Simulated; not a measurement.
# Band gap of SrCl2 (fluorite (111) film, 1 layers) from density functionals to GW

Wanted: a ladder of band gaps for SrCl2 (fluorite (111) film, 1 layers), cheapest first.

Method: density functionals, hybrids and G0W0, plane waves, PAW.

Most raw output is cut from this account.

## 1. Starting point

The cell holds 3 atoms: 2 Cl and 1 Sr. Its edges and angles: a = 4.933 Å, b = 4.933 Å, c = 27.100 Å, α = 90.0°, β = 90.0°, γ = 120.0°. It derives from SrCl2. Vacuum lies along c.

The structure was relaxed with LDA (ions only). The runs that relaxed it are not among those shown. The default PAW set here is soft_2. Its files were made with PBE. The Coulomb interaction is cut off across the vacuum.

## 2. LDA on the 6×6×1 mesh

Levels along a band path, at the cheap level, show where the edges lie and whether the meshes to come will hold them.

This step: DFT, LDA, plane waves, PAW.

input.yaml reads:

```yaml
crystal:
  lattice:
    - [4.9332718803, 0.0, 0.0]
    - [-2.4666359402, 4.2723387721, 0.0]
    - [0.0, 0.0, 27.1]
  atoms:
    - { symbol: Cl, position: [0.6666666667, 0.3333333333, 0.4641068307] }
    - { symbol: Sr, position: [0.0, 0.0, 0.5] }
    - { symbol: Cl, position: [0.3333333333, 0.6666666667, 0.5358931693] }
  periodic: [true, true, false]
kpoints:
  mp_grid: { grid: [6, 6, 1] }
  band_path:
    path:
      - [0, 0, 0]
      - [0.5, 0, 0]
      - [0.3333333333333, 0.3333333333333, 0]
      - [0, 0, 0]
    npoints: 10
hamiltonian:
  xc: lda
scf:
  occupations: { method: fermi_dirac, width: 0.02 }
  n_extra_bands: 5
output:
  eigenvalues: true
  forces: true
  stress: true
  write_density: true
  write_potential: true
  elf: true
  volumetric_format: npy
```

The run is started by

```
> dft run input.yaml --threads 4 --pin off --max-ram 17510MiB --backend cpu --events-out ev --progress --plain --runs-dir out
```

Run time: 3.8 s. Hardware: 4 threads of Arm Neoverse V1, shared host; peak memory 0.68 GiB; 14 s of CPU time.

This step gave:

* filled bands: 12
* gap: 4.744 eV
* valence top at: M
* conduction bottom at: Γ
* least direct gap: 4.971 eV
* cell height: 27.1 Å
* thickness between outer atoms: 1.945 Å
* ionisation potential (top face): 7.173 eV
* electron affinity (top face): 2.430 eV

The gap is indirect, with the least direct gap 0.23 eV higher.

## 3. LDA+SOC on the 6×6×1 mesh

The many-body steps leave out spin-orbit coupling, so its effect is taken from a two-component run, with twice the bands.

This step: DFT, LDA with spin-orbit coupling, plane waves, PAW.

input.yaml, the sections that differ from step 2:

```yaml
kpoints:
  mp_grid: { grid: [6, 6, 1] }
  band_path:
    path: [[0.0, 0.0, 0.0], [0.5, 0.0, 0.0], [0.3333333333, 0.3333333333, 0.0]]
    npoints: 1
scf:
  occupations: { method: fixed }
  n_extra_bands: 10
magnetization:
  noncollinear: true
  spin_orbit: true
output:
  eigenvalues: true
  forces: true
  stress: true
# crystal, hamiltonian: as in step 2
```

Run time: 16 s. Hardware: 4 threads; peak memory 1.6 GiB.

Numbers from this step:

- gap: 4.742 eV
- valence top at: M
- conduction bottom at: Γ
- least direct gap: 4.920 eV
- cell height: 27.1 Å
- thickness between outer atoms: 1.945 Å
- ionisation potential (top face): 7.171 eV
- electron affinity (top face): 2.429 eV

The gap is that of LDA.

## 4. HSE06 on the 3×3×1 mesh

HSE06 mixes in a quarter of exact exchange at short range. Exchange couples all pairs of k points, which makes a full band path dear, so levels are read on the mesh and at chosen points.

This step: DFT, HSE06, plane waves, PAW.

input.yaml, as its differences from that of step 3:

```diff
@@ -11,3 +11,3 @@
 kpoints:
-  mp_grid: { grid: [6, 6, 1] }
+  mp_grid: { grid: [3, 3, 1] }
   band_path:
@@ -16,12 +16,7 @@
 hamiltonian:
-  xc: lda
+  xc: hse06
 scf:
   occupations: { method: fixed }
-  n_extra_bands: 10
-magnetization:
-  noncollinear: true
-  spin_orbit: true
+  n_extra_bands: 5
 output:
   eigenvalues: true
-  forces: true
-  stress: true
```

Elapsed: 28 s, on 4 threads; peak memory 1.1 GiB; 97 s of CPU time.

Numbers from this step:

| Quantity | Value |
| --- | --- |
| gap | 6.174 eV |
| valence top at | M |
| conduction bottom at | Γ |
| least direct gap | 6.407 eV |
| ionisation potential (top face) | 7.878 eV |
| electron affinity (top face) | 1.704 eV |

The gap stands +1.43 eV against LDA.

## 5. G0W0@LDA, 3×3×1 mesh, 679 empty bands, screening to 65 eV

G0W0 replaces the xc potential by the self-energy, built once from these orbitals. Only a window of levels is corrected, while the sums run over the empty bands that the input names.

This step: G0W0 on LDA, plane waves, PAW.

input.yaml, as its differences from that of step 4:

```diff
@@ -12,11 +12,12 @@
   mp_grid: { grid: [3, 3, 1] }
-  band_path:
-    path: [[0.0, 0.0, 0.0], [0.5, 0.0, 0.0], [0.3333333333, 0.3333333333, 0.0]]
-    npoints: 1
 hamiltonian:
-  xc: hse06
+  xc: lda
 scf:
   occupations: { method: fixed }
-  n_extra_bands: 5
-output:
-  eigenvalues: true
+  convergence: { dr2_threshold: 1.0e-10 }
+gw:
+  n_empty_bands: 679
+  ecut_chi: 65.0
+  qp_bands: [v2, c2]
+  qp_kpoints: band_edges
+  screening: { model: contour_deformation }
```

The job ended after 1.9 min (4 threads; peak memory 4.3 GiB; 7.1 min of CPU time).

Numbers from this step:

```
bands summed                                 : 691
plane waves in the screening matrix          : 689
G0W0 gap on the mesh                         : 8.098 eV
k of the valence top                         : 0, 0.3333, 0
k of the conduction bottom                   : 0, 0, 0
starting gap on the mesh                     : 4.791 eV
least direct G0W0 gap on the computed points : 8.256 eV
```

The gap on the mesh goes from 4.79 eV to 8.10 eV, a correction of +3.31 eV. Between the two edge states, bare exchange in place of the xc potential would open the gap by 8.02 eV, and correlation takes back 4.72 eV. The start differs from the 4.74 eV found before because this mesh misses an edge.

## 6. The ladder

Times are wall times on 4 threads of Arm Neoverse V1, shared host, good to a factor of about two. G0W0 rows are gaps on the mesh, lowered by the amount that the mesh misses the start's edges, a rough step that assumes the same correction there, and left as they are where G0W0 moved an edge. Each GW time includes its own self-consistent start, and the row with a band path holds that path's cost.

```
   level   mesh  empty bands, cutoff  gap (eV)  least direct gap (eV)     time
     LDA  6×6×1                    -      4.74                   4.97    3.8 s
 LDA+SOC  6×6×1                    -      4.74                   4.92     16 s
   HSE06  3×3×1                    -      6.17                   6.41     28 s
G0W0@LDA  3×3×1           679, 65 eV      8.05                      -  1.9 min
```

## 7. What came out

```json
{
 "LDA": "4.74 eV",
 "LDA+SOC": "4.74 eV",
 "HSE06": "6.17 eV",
 "G0W0@LDA": "8.05 eV (691 bands)",
 "how G0W0 is read": "gap on the mesh, lowered by the amount that the mesh misses the start's edges, a rough step that assumes the same correction there",
 "known limits": "not at the basis limit; coarse mesh for a sheet; no spin-orbit coupling"
}
```

No functional comes within 0.25 eV of G0W0@LDA. Of the functionals, HSE06 lies nearest G0W0@LDA (−1.88 eV), at 0.25 times its time. Spin-orbit coupling changes the LDA gap by −0.002 eV; only rows marked SOC hold it. Bands and cutoff are finite, so the gap is not at the basis limit. The miss can reach some tenths of an eV and take either sign; the mesh is an error of its own. In a film the band edges may be surface states, so its gap need not approach the bulk's. At these cutoffs the gaps of films stand short of the band limit, often by tenths of an eV, while the trend with thickness is less touched. The mesh in the plane is coarse for a sheet; gap and any exciton binding can still move on denser ones.

[Paths, hosts, dates, memory and timing lines, banners, echoed tables and standing remarks are left out of the program output.]

[Logs are printed without paths, hosts, clocks, repeated set-up lines and the standing remarks that a program may print on its own settings, such as how far it seeks lower states.]

[Runs of the session that timed out or met a known fault of the program may be left out.]

[Cells called generated may have been cut or substituted from an entry of the Crystallography Open Database or the Materials Project.]

[Hosts, paths, dates, database ids (printed as entryN), source tags and the programs' standing remarks are cut or masked in the printed files.]
